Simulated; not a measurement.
# Li(110) slab, 3 layers, mode at Γ of 62.6i cm⁻¹, pattern of space group no. 38: energy from the parent against largest atomic shift, fitted and tested on a withheld row

System: Li(110) slab, 3 layers, mode at Γ of 62.6i cm⁻¹, pattern of space group no. 38, 3 Li in the cell. Cell as run: a = 3.040, b = 3.040, c = 33.671 Å, angles 90.0, 90.0, 65.1°, 3 atoms. From the study “Li(110) slab, 3 layers: following an unstable mode”.

Method: DFT PBE, scalar-relativistic, plane waves, PAW. Settings shared by all rows: cutoff 420 eV, Methfessel-Paxton occupations, smearing width 0.15 eV. Each path keeps the symmetry of its pattern, so a lower phase may lie along a pattern not tried. In a sheet or slab the interpolated bending branch near Γ is rough, since the rotational sum rule isn't imposed. A phonon run warned that its eigensolver left some bands unconverged in a pass. The starting cell was built on a prototype and not taken from a measurement.

Computed values, one withheld:

```csv
largest atomic shift (Å),energy from the parent (meV/atom)
0,0.000
0.04,-0.043
0.08,?
0.14,-0.490
0.22,-1.093
0.32,-1.898
0.45,-2.183
0.6,0.476
```

Choose a law, fit it, and give the withheld energy from the parent (largest atomic shift = 0.08 Å).

**Law.** Measured from the parent, where it is zero, the energy is expanded in even powers of the amplitude, as for a mode whose two signs are alike. In symbols, E = c2 u² + c4 u⁴ + c6 u⁶, with energy from the parent in meV/atom.

**Fit.** Least squares on 6 rows gives c2 = -26.4226, c4 = 77.4264 and c6 = -0.9915.

```csv
largest atomic shift (Å),computed,fit,computed − fit
0.04,-0.043,-0.0421,-0.0009
0.14,-0.490,-0.4881,-0.0019
0.22,-1.093,-1.0976,0.0046
0.32,-1.898,-1.8949,-0.0031
0.45,-2.183,-2.1838,0.0008
0.6,0.476,0.4761,-0.0001
```

The quadratic term is negative, so the parent is unstable along this mode; the fit's minimum lies at u = 0.414 Å, 2.26 meV/atom down.

**Prediction.** At largest atomic shift = 0.08 Å the law predicts -0.1659 meV/atom. The computed value is -0.168 meV/atom, 0.0021 below the prediction. The row lies between fitted rows, so this is an interpolation. The miss is about equal to the rms residual of the fit, 0.0024.

Wall times in the study that this comes from, which may hold more runs than are used here (PBE, Li, 3 atoms, cutoff 420 eV), all on 8 threads of Intel Xeon Platinum 8488C (Sapphire Rapids), shared host:

| run | k-mesh | q-mesh | runs | wall time |
| --- | --- | --- | --- | --- |
| SCF | 6×6×1 | – | 1 | 1.5 s |
| cell relaxation | 12×12×1 | – | 2 | 6.8 to 8.7 s each |
| DFPT phonons | 12×12×1 | – | 1 | 8.8 s |
| DFPT phonons | 12×12×1 | 4×4×1 | 1 | 99 s |
| SCF | 12×12×1 | – | 8 | 1.1 to 2.2 s each |

[Logs are printed without paths, hosts, clocks, repeated set-up lines and the standing remarks that a program may print on its own settings, such as how far it seeks lower states.]

[Hosts, paths, dates, database ids (printed as entryN), source tags and the programs' standing remarks are cut or masked in the printed files.]
